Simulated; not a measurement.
## Ba2AgClO2: complex band structure

Aim: relax a made-up compound, Ba2AgClO2, and see how good a tunnel barrier it would be. It is built by putting Ag for Cu in the Ba2CuClO2 structure of space group R-3m, with the volume rescaled by atomic radii. The parent structure comes from the Materials Project.

Main program and level: unnamed code; PBEsol DFT, plane waves, PAW files, in the first sound run; inputs show where later runs differ.

The structure was built from a prototype and need not be the compound's stable phase.

### Step 1. The structure

Symmetry: R-3m, No. 166, trigonal system. The conventional cell has a = 4.370 Å, b = 4.370 Å, c = 29.090 Å, α = 90.00°, β = 90.00°, γ = 120.00°. Nearest to Ba lie 3 O at 2.63 Å and 3 Cl at 3.40 Å. Nearest to Ag lie 2 O at 1.83 Å. Nearest to Cl lie 6 Ba at 3.40 Å. O has 1 Ag at 1.83 Å and 3 Ba at 2.63 Å nearest. It derives from Ba2CuClO2. Ag for Cu in the Ba2CuClO2 structure of space group R-3m. Farther neighbours and most contacts between anions are not listed.

### Step 2. Relaxing the new crystal

The substituted atoms don't fit the parent's cell, so cell and atoms relax together. A small smearing keeps the run stable in case the gap closes on the way.

input.yaml reads:

```yaml
crystal:
  lattice:
    - [2.185049191, 1.2615387386, 9.6967899327]
    - [-2.185049191, 1.2615387386, 9.6967899327]
    - [0.0, -2.5230774773, 9.6967899327]
  atoms:
    - { symbol: Ba, position: [0.254866, 0.254866, 0.254866] }
    - { symbol: Ba, position: [0.745134, 0.745134, 0.745134] }
    - { symbol: Ag, position: [0.5, 0.5, 0.5] }
    - { symbol: Cl, position: [0.0, 0.0, 0.0] }
    - { symbol: O, position: [0.436984, 0.436984, 0.436984] }
    - { symbol: O, position: [0.563016, 0.563016, 0.563016] }
kpoints:
  mp_grid: { grid: [6, 6, 6] }
scf:
  occupations: { method: gaussian, width: 0.03 }
hamiltonian:
  xc: pbesol
output:
  forces: true
  stress: true
relax:
  f_tol: 0.02
  max_steps: 60
  cell: {}
```

Started as:

```
> dft run input.yaml --threads 2 --pin off --max-ram 4096MiB --backend cpu --events-out ev --progress --plain --runs-dir out
```

Numbers of over 12 decimals in the logs are rounded to 6 here.

The program printed:

```text
basis.fft_grid_basis auto: the FFT boxes are laid along the combinations [[1, 0, -1], [0, 1, -1], [0, 0, 1]] of the cell's own vectors, 4.370, 4.370 and 10.020 Å long. The dense box has 30×30×72 points. Along the cell's own vectors, as sized, it would have 72×72×72, 5.76 times as many. Of the 12 symmetry operations that the crystal satisfies within crystal.symmetry.tolerance (time reversal apart; of a slab, those tha [...]
Engine: dft, x86_64-unknown-linux-gnu
Pseudopotentials: kind: paw
Pseudopotential: Ba, paw, valence charge 10, recommended cutoff 420 eV (normal), Ba.paw
Pseudopotential: Ag, paw, valence charge 19, recommended cutoff 420 eV (normal), Ag.paw
Pseudopotential: Cl, paw, valence charge 7, recommended cutoff 420 eV (normal), Cl.paw
Pseudopotential: O, paw, valence charge 6, recommended cutoff 420 eV (normal), O.paw
Functional definition: PBEsol
  exchange = pbesol_x
  correlation = pbesol_c
Crystal: 6 atoms, lattice volume = 160.377 Å³
Basis set: ecut = 420 eV, 3195 PW (Γ), FFT grids on a1−a3, a2−a3, a3, exchange–correlation on 60×60×144 points (8 copies of the dense FFT grid, shifted against one another)
Bands: 35, of which v1, the nominal top of the filled ones, is band 29 counted from 1 (28 counted from 0)
Symmetry: 12 space group operations
Space group: R-3m (ITA 166), of the structure as read, at distance tolerance 5.4e-5 Å
k-points: 32 of 216
Non-local potential: Ba, projectors of the file, l = 0: 3, l = 1: 2, l = 2: 2, l = 3: 2
Non-local potential: Ag, projectors of the file, l = 0: 3, l = 1: 2, l = 2: 2, l = 3: 1
Non-local potential: Cl, projectors of the file, l = 0: 2, l = 1: 2, l = 2: 2
Non-local potential: O, projectors of the file, l = 0: 2, l = 1: 2, l = 2: 1
PAW form: soft (Blöchl's): semilocal exchange-correlation on the pseudo side does not see the compensation charge
PAW frozen core: Ba, regenerated for the run's functional, and the local potential with it (the file was generated under x = pbe(κ = 0.804, μ = 0.219515), c = pbe(β = 0.066725))
PAW frozen core: Ag, regenerated for the run's functional, and the local potential with it (the file was generated under x = pbe(κ = 0.804, μ = 0.219515), c = pbe(β = 0.066725))
PAW frozen core: Cl, regenerated for the run's functional, and the local potential with it (the file was generated under x = pbe(κ = 0.804, μ = 0.219515), c = pbe(β = 0.066725))
PAW frozen core: O, regenerated for the run's functional, and the local potential with it (the file was generated under x = pbe(κ = 0.804, μ = 0.219515), c = pbe(β = 0.066725))
PAW one-centre angular grid: Ba, 194 points (default); XC on 64 Gauss nodes
PAW one-centre angular grid: Ag, 590 points (default); XC on 64 Gauss nodes
PAW one-centre angular grid: Cl, 110 points (default); XC on 64 Gauss nodes
PAW one-centre angular grid: O, 110 points (default); XC on 64 Gauss nodes
Initial density: superposition of atomic densities (neutral atoms: chi_scale 0, normalization atom), corrected by the library's trained network
Initial wavefunctions: pseudopotential atomic-orbital guess
Functional: x = pbesol(κ = 0.804, μ = 0.123457), c = pbesol(β = 0.046)
SCF iter   1: F=—  HF=-21436.546693 eV  |F-HF|=—  |Δ(HF+E_count)|=         —  Δρ=8.45e-3  dr2=1.25e-1  ethr=1.77e-3  ⟨swp⟩=8.6  Hψ=5595  notcnv=0
preconditioner: auto → Resta (q_TF=auto, 2.303 Å⁻¹)  ε∞=4.3  [insulator: Δε(μ)=2.243 eV  Ē_g=10.961 eV  σ=0.030 eV  W_gap=1.00  n_scr=36 (ndim 8)  ℏωp=19.9 eV  f_vac=0.085  D(μ)=0.00/eV (n_scr^D=0)  ε∞_Penn≈4.3]
SCF iter   2: F=—  HF=-21436.523278 eV  |F-HF|=—  |Δ(HF+E_count)|=   2.34e-2  Δρ=3.46e-3  dr2=1.48e-2  ethr=2.16e-4  ⟨swp⟩=3.0  Hψ=2523  notcnv=0  defer=51
SCF iter   3: F=—  HF=-21436.520747 eV  |F-HF|=—  |Δ(HF+E_count)|=   2.53e-3  Δρ=1.04e-3  dr2=2.48e-3  ethr=2.55e-5  ⟨swp⟩=2.0  Hψ=1956  notcnv=0  defer=51
SCF iter   4: F=—  HF=-21436.520828 eV  |F-HF|=—  |Δ(HF+E_count)|=   8.10e-5  Δρ=5.01e-4  dr2=5.54e-4  ethr=4.28e-6  ⟨swp⟩=2.0  Hψ=1648  notcnv=0  defer=51
SCF iter   5: F=—  HF=-21436.520833 eV  |F-HF|=—  |Δ(HF+E_count)|=   4.30e-6  Δρ=1.43e-4  dr2=5.22e-5  ethr=9.56e-7  ⟨swp⟩=2.0  Hψ=1859  notcnv=0  defer=51
SCF iter   6: F=—  HF=-21436.520799 eV  |F-HF|=—  |Δ(HF+E_count)|=   3.35e-5  Δρ=4.96e-5  dr2=5.01e-6  ethr=8.99e-8  ⟨swp⟩=2.1  Hψ=1890  notcnv=0  defer=51
SCF iter   7: F=—  HF=-21436.520805 eV  |F-HF|=—  |Δ(HF+E_count)|=   5.68e-6  Δρ=1.57e-5  dr2=4.49e-7  ethr=8.63e-9  ⟨swp⟩=2.0  Hψ=1992  notcnv=0  defer=51
SCF iter   8: F=-21436.520805 eV  HF=-21436.520805 eV  |F-HF|=3.12e-8  |Δ(HF+E_count)|=   2.22e-7  Δρ=3.71e-6  dr2=2.91e-8  ethr=1.72e-10  ⟨swp⟩=5.5  Hψ=4657  notcnv=0
SCF 1 converged in 8 iterations: F = -21436.520805 eV  dr2 = 2.91e-8
  greatest PAW one-centre occupation: 1.001 electrons in one spin orbital (limit 2), on the Ag atom at site 2 (counted from 0), in its partial waves of l = 0
relax step   1: F+E_penalty+E_count = -21436.52080502 eV  Δ(F+E_penalty+E_count) = +0.000e0 eV  max|allowed force component| = 4.042e0 eV/Å  Δτ_max = 0.0000 Å  P = +1.234 GPa  Ω = 160.377 Å³  (8 SCF iters, dr2 threshold 1.00e-7 eV, accepted)
Crystal: 6 atoms, lattice volume = 142.501 Å³
Basis set: ecut = 420 eV, 2773 PW (Γ), FFT grids on a1−a3, a2−a3, a3, exchange–correlation on 60×60×144 points (8 copies of the dense FFT grid, shifted against one another)
Initial density: handed on by an earlier stage of this run
Initial wavefunctions: those handed on with the density
iter 1 solved again at ethr=3.99e-4 eV; its pass at ethr=3.10e-3 eV (dr2=2.32e-1 eV) is discarded
SCF iter   1: F=—  HF=-21436.972231 eV  |F-HF|=—  |Δ(HF+E_count)|=         —  Δρ=1.24e-2  dr2=2.33e-1  ethr=3.99e-4  ⟨swp⟩=1.8  Hψ=7382  notcnv=0
preconditioner: auto → Resta (q_TF=auto, 2.349 Å⁻¹)  ε∞=4.5  [insulator: Δε(μ)=2.164 eV  Ē_g=11.215 eV  σ=0.030 eV  W_gap=1.00  n_scr=36 (ndim 8)  ℏωp=21.1 eV  f_vac=0.027  D(μ)=0.00/eV (n_scr^D=0)  ε∞_Penn≈4.5]
SCF iter   2: F=—  HF=-21436.917472 eV  |F-HF|=—  |Δ(HF+E_count)|=   5.48e-2  Δρ=6.25e-3  dr2=6.48e-2  ethr=3.99e-4  ⟨swp⟩=3.4  Hψ=1947  notcnv=0  defer=1
SCF iter   3: F=—  HF=-21436.902348 eV  |F-HF|=—  |Δ(HF+E_count)|=   1.51e-2  Δρ=3.48e-3  dr2=1.62e-2  ethr=1.12e-4  ⟨swp⟩=3.6  Hψ=2274  notcnv=0  defer=5
SCF iter   4: F=—  HF=-21436.898764 eV  |F-HF|=—  |Δ(HF+E_count)|=   3.58e-3  Δρ=1.02e-3  dr2=2.54e-3  ethr=2.78e-5  ⟨swp⟩=2.5  Hψ=2274  notcnv=0  defer=53
SCF iter   5: F=—  HF=-21436.898531 eV  |F-HF|=—  |Δ(HF+E_count)|=   2.33e-4  Δρ=5.94e-4  dr2=6.09e-4  ethr=4.38e-6  ⟨swp⟩=2.0  Hψ=1760  notcnv=0  defer=53
[...]
SCF iter   2: F=—  HF=-21437.248554 eV  |F-HF|=—  |Δ(HF+E_count)|=   1.32e-1  Δρ=6.77e-3  dr2=1.45e-1  ethr=1.07e-3  ⟨swp⟩=3.2  Hψ=1996  notcnv=0
SCF iter   3: F=—  HF=-21437.225893 eV  |F-HF|=—  |Δ(HF+E_count)|=   2.27e-2  Δρ=5.01e-3  dr2=3.93e-2  ethr=2.50e-4  ⟨swp⟩=3.1  Hψ=2419  notcnv=0  defer=45
SCF iter   4: F=—  HF=-21437.218959 eV  |F-HF|=—  |Δ(HF+E_count)|=   6.93e-3  Δρ=1.17e-3  dr2=1.76e-3  ethr=6.77e-5  ⟨swp⟩=3.0  Hψ=2176  notcnv=0  defer=45
SCF iter   5: F=—  HF=-21437.219485 eV  |F-HF|=—  |Δ(HF+E_count)|=   5.25e-4  Δρ=5.64e-4  dr2=5.13e-4  ethr=3.04e-6  ⟨swp⟩=2.0  Hψ=1769  notcnv=0  defer=45
SCF iter   6: F=—  HF=-21437.219492 eV  |F-HF|=—  |Δ(HF+E_count)|=   6.62e-6  Δρ=1.36e-4  dr2=2.87e-5  ethr=8.85e-7  ⟨swp⟩=2.0  Hψ=2035  notcnv=0  defer=45
SCF iter   7: F=—  HF=-21437.219514 eV  |F-HF|=—  |Δ(HF+E_count)|=   2.28e-5  Δρ=3.93e-5  dr2=3.18e-6  ethr=4.95e-8  ⟨swp⟩=2.0  Hψ=1974  notcnv=0  defer=45
SCF iter   8: F=-21437.219515 eV  HF=-21437.219515 eV  |F-HF|=1.53e-7  |Δ(HF+E_count)|=   4.23e-7  Δρ=8.47e-6  dr2=1.52e-7  ethr=1.03e-9  ⟨swp⟩=5.9  Hψ=4322  notcnv=0
SCF 3 converged in 8 iterations: F = -21437.219515 eV  dr2 = 1.52e-7
relax step   3: F+E_penalty+E_count = -21437.21951488 eV  Δ(F+E_penalty+E_count) = -3.210e-1 eV  max|allowed force component| = 4.747e-1 eV/Å  Δτ_max = 0.1983 Å  P = +1.419 GPa  Ω = 147.551 Å³  energy of the carried Pulay correction = +1.378e-2 eV  (8 SCF iters, dr2 threshold 6.00e-7 eV, accepted)
[...]
relax step   4: F+E_penalty+E_count = -21437.24299700 eV  Δ(F+E_penalty+E_count) = -2.348e-2 eV  max|allowed force component| = 2.060e-1 eV/Å  Δτ_max = 0.0264 Å  P = +0.440 GPa  Ω = 150.208 Å³  energy of the carried Pulay correction = +1.083e-2 eV  (7 SCF iters, dr2 threshold 6.00e-7 eV, accepted)
[...]
relax step   5: F+E_penalty+E_count = -21437.24734236 eV  Δ(F+E_penalty+E_count) = -4.345e-3 eV  max|allowed force component| = 1.730e-2 eV/Å  Δτ_max = 0.0043 Å  P = +0.007 GPa  Ω = 151.227 Å³  energy of the carried Pulay correction = +9.717e-3 eV  (6 SCF iters, dr2 threshold 6.00e-7 eV, accepted)
[...]
relax step   6: F+E_penalty+E_count = -21437.24746074 eV  Δ(F+E_penalty+E_count) = -1.184e-4 eV  max|allowed force component| = 6.748e-3 eV/Å  Δτ_max = 0.0033 Å  P = -0.001 GPa  Ω = 151.245 Å³  energy of the carried Pulay correction = +9.697e-3 eV  (6 SCF iters, dr2 threshold 4.33e-8 eV, accepted)
[...]
relax step   7: F+E_penalty+E_count = -21437.24103385 eV  Δ(F+E_penalty+E_count) = +6.427e-3 eV  max|allowed force component| = 6.087e-3 eV/Å  Δτ_max = 0.0000 Å  P = -0.077 GPa  Ω = 151.245 Å³  stress off target by 1.02e-1 GPa  SCF on the basis re-selected at this cell (its energy is not comparable with the rows above)  (7 SCF iters)
[...]
relax step   8: F+E_penalty+E_count = -21437.24139275 eV  Δ(F+E_penalty+E_count) = -3.589e-4 eV  max|allowed force component| = 2.381e-3 eV/Å  Δτ_max = 0.0003 Å  P = +0.004 GPa  Ω = 151.002 Å³  energy of the carried Pulay correction = +2.800e-4 eV  (6 SCF iters, dr2 threshold 2.58e-8 eV, accepted)
iter 1 solved again at ethr=4.30e-7 eV; its pass at ethr=3.10e-3 eV (dr2=2.49e-4 eV) is discarded
SCF iter   1: F=—  HF=-21437.241057 eV  |F-HF|=—  |Δ(HF+E_count)|=         —  Δρ=1.01e-5  dr2=3.49e-8  ethr=4.30e-7  ⟨swp⟩=3.9  Hψ=8767  notcnv=0
eigensolver tolerance schedule: the retry pair's looser diagonalisation over-reported the residual by 7138.96 of it (diagonalisation noise at 97.81 of the residual, at the tolerance the schedule requests for it); recorded, not acted on — ethr = c·dr2/N_el stays at c = 1.0e-1
preconditioner: auto → Resta (q_TF=auto, 2.326 Å⁻¹)  ε∞=4.4  [insulator: Δε(μ)=2.707 eV  Ē_g=11.035 eV  σ=0.030 eV  W_gap=1.00  n_scr=36 (ndim 8)  ℏωp=20.5 eV  f_vac=0.058  D(μ)=0.00/eV (n_scr^D=0)  ε∞_Penn≈4.4]
SCF iter   2: F=—  HF=-21437.241091 eV  |F-HF|=—  |Δ(HF+E_count)|=   3.44e-5  Δρ=5.25e-6  dr2=2.27e-8  ethr=6.02e-11  ⟨swp⟩=3.8  Hψ=2759  notcnv=0
SCF iter   3: F=—  HF=-21437.241091 eV  |F-HF|=—  |Δ(HF+E_count)|=   4.74e-9  Δρ=2.92e-6  dr2=3.45e-9  ethr=3.92e-11  ⟨swp⟩=2.0  Hψ=1638  notcnv=0
SCF iter   4: F=—  HF=-21437.241091 eV  |F-HF|=—  |Δ(HF+E_count)|=   4.86e-9  Δρ=7.90e-7  dr2=6.19e-10  ethr=5.96e-12  ⟨swp⟩=2.1  Hψ=1993  notcnv=0
SCF iter   5: F=—  HF=-21437.241091 eV  |F-HF|=—  |Δ(HF+E_count)|=  6.00e-10  Δρ=3.09e-7  dr2=1.70e-10  ethr=1.07e-12  ⟨swp⟩=2.3  Hψ=1891  notcnv=0
SCF iter   6: F=—  HF=-21437.241091 eV  |F-HF|=—  |Δ(HF+E_count)|=  1.20e-10  Δρ=2.29e-7  dr2=7.47e-11  ethr=1.00e-12  ⟨swp⟩=5.7  Hψ=4285  notcnv=0
SCF iter   7: F=-21437.241091 eV  HF=-21437.241091 eV  |F-HF|=3.64e-12  |Δ(HF+E_count)|=    0.00e0  Δρ=5.12e-8  dr2=2.49e-12  ethr=1.00e-12  ⟨swp⟩=4.2  Hψ=4013  notcnv=0
SCF 9 converged in 7 iterations: F = -21437.241091 eV  dr2 = 2.49e-12
relax step   9: F+E_penalty+E_count = -21437.24109148 eV  Δ(F+E_penalty+E_count) = +3.013e-4 eV  max|allowed force component| = 2.424e-3 eV/Å  Δτ_max = 0.0000 Å  P = +0.002 GPa  Ω = 151.002 Å³  stress off target by 3.18e-3 GPa  SCF on the basis re-selected at this cell (its energy is not comparable with the rows above)  (7 SCF iters)
basis re-selected at this cell: Δ(F+E_penalty+E_count) = +3.013e-4 eV, ΔP = -0.002 GPa vs the last step (what re-selecting the basis moved, of the pressure what is left beyond the Pulay correction that the steps carried, after the strain that the cell walked since its last selection, with what the two solves' SCF thresholds leave and, on support functions, any second-order correction that the steps lacked; it is no m [...]
SCF converged after 7 iterations
Free energy (F): -21437.241091 eV
Harris-Foulkes:  -21437.241091 eV  (|F-HF|=3.64e-12)
Internal energy: -21437.241091 eV  (E = F + TS)
E sigma→0 (E₀):  -21437.241091 eV
Fermi energy:    7.686437 eV
--- Per-component energies (eV) ---
  E_band       = -521.629731
  E_kinetic    = 1377.096078
  E_local      = -6016.722247  (includes V_loc(G=0)·N_el)
  E_nonlocal   = 325.615104
  E_hartree    = 2580.785741
  E_xc         = -770.646808
  E_vxc        = -815.859751  (∫ρ·V_xc dr)
  E_paw        = -15061.574588  (= ΣΔE_a)
  E_vpaw       = -553.335634  (= ΣTr[D̂ρ^β])
  E_aug_tail   = 0.005208  (compensation charges beyond the density's cutoff)
  E_ewald      = -3872.574194
  E_core_change = 0.774613  (= ΣΔE_core)
  E_smearing   = -0.000000  (= −TS)
  E_closure    = -0.000000  (closes the sum)
  Σ components = -21437.241091   (vs F -21437.241091, Δ=0.00e0)
--- Forces (eV/Å), atoms counted from 1 ---
  atom   1  Ba    -0.00000000    -0.00000000     0.00242352
  atom   2  Ba     0.00000000     0.00000000    -0.00242352
  atom   3  Ag    -0.00000000    -0.00000000     0.00000000
  atom   4  Cl    -0.00000000     0.00000000    -0.00000000
  atom   5  O     -0.00000000    -0.00000000     0.00130195
  atom   6  O      0.00000000     0.00000000    -0.00130195
  max |Σ_I F_I| component: 1.85e-17 eV/Å
--- Stress (GPa, compression-positive) ---
        0.001461       0.000000       0.000000
        0.000000       0.001461      -0.000000
        0.000000      -0.000000       0.003179
  P = ⅓ Tr σ = 0.0020 GPa (0.020 kbar)
--- Relaxed structure (7 steps of the walk, 7 accepted, 2 SCFs on fresh bases) ---
  F+E_penalty+E_count = -21437.24109148 eV   max|allowed force component| = 2.424e-3 eV/Å   (the final SCF, on the basis selected at the relaxed cell)
  cell:  # Å, volume = 151.0025 Å³
    - [2.105916, 1.215851, 9.829045]
    - [-2.105916, 1.215851, 9.829045]
    - [0, -2.431702, 9.829045]
  atoms:
    - { symbol: Ba, position: [0.258373, 0.258373, 0.258373] }
    - { symbol: Ba, position: [0.741627, 0.741627, 0.741627] }
    - { symbol: Ag, position: [0.5, 0.5, 0.500000] }
    - { symbol: Cl, position: [5.267513204839827e-19, 5.267513204839826e-19, 5.267513204783381e-19] }
    - { symbol: O, position: [0.431971, 0.431971, 0.431971] }
    - { symbol: O, position: [0.568029, 0.568029, 0.568029] }
```

Wall time 49 s (2 threads of Intel Xeon Platinum 8175M at 2.50GHz (Skylake/Cascade Lake), shared host); peak memory 0.6 GiB; 95 s of CPU time.

The steps of the relaxation:

```csv
step,energy less that of the first step (eV),largest force component (eV/Å),pressure (GPa),volume (Å³)
1,0.0000,4.0420,1.23,160.38
2,-0.3777,1.2139,5.49,142.50
3,-0.6987,0.4747,1.42,147.55
4,-0.7222,0.2060,0.44,150.21
5,-0.7265,0.0173,0.01,151.23
6,-0.7267,0.0067,0.00,151.25
7*,-0.7202,0.0061,-0.08,151.25
8,-0.7206,0.0024,0.00,151.00
9*,-0.7203,0.0024,0.00,151.00
```

Relaxation steps marked * repeat the geometry before them on a plane-wave basis chosen anew for their cell, so energy and pressure can jump there.

Forces are held to the 12 operations that the run works with; a distortion that breaks them can't arise in this run.

```csv
"conventional cell, symmetrised",before,after,change
a (Å),4.370,4.212,-3.6 %
b (Å),4.370,4.212,-3.6 %
c (Å),29.090,29.487,+1.4 %
volume (Å³/atom),26.73,25.17,-5.8 %
```

The atoms that moved most (Å, as changes of fractional coordinates times the final cell):

```csv
atom,dx,dy,dz,length
O6,0.000,0.000,0.148,0.148
O5,0.000,0.000,-0.148,0.148
Ba1,0.000,0.000,0.103,0.103
Ba2,0.000,0.000,-0.103,0.103
```

Final coordinates:

```cif
data_structure
_symmetry_space_group_name_H-M 'P 1'
_symmetry_Int_Tables_number 1
_cell_length_a 10.1254
_cell_length_b 10.1254
_cell_length_c 10.1254
_cell_angle_alpha 24.008
_cell_angle_beta 24.008
_cell_angle_gamma 24.008
_cell_volume 151.00
loop_
_atom_site_label
_atom_site_type_symbol
_atom_site_fract_x
_atom_site_fract_y
_atom_site_fract_z
_atom_site_occupancy
Ba1 Ba 0.25837 0.25837 0.25837 1
Ba2 Ba 0.74163 0.74163 0.74163 1
Ag3 Ag 0.50000 0.50000 0.50000 1
Cl4 Cl 0.00000 0.00000 0.00000 1
O5 O 0.43197 0.43197 0.43197 1
O6 O 0.56803 0.56803 0.56803 1
```

This step gave:

```
free energy  : -21437.2411 eV
Fermi energy : 7.686 eV
pressure     : 0.002034 GPa
```

The largest force component on a free atom ends at 0.0024 eV/Å.

(Continued in part 2 of 2.)

[Logs are printed without paths, hosts, clocks, repeated set-up lines and the standing remarks that a program may print on its own settings, such as how far it seeks lower states.]

[Hosts, paths, dates, database ids (printed as entryN), source tags and the programs' standing remarks are cut or masked in the printed files.]
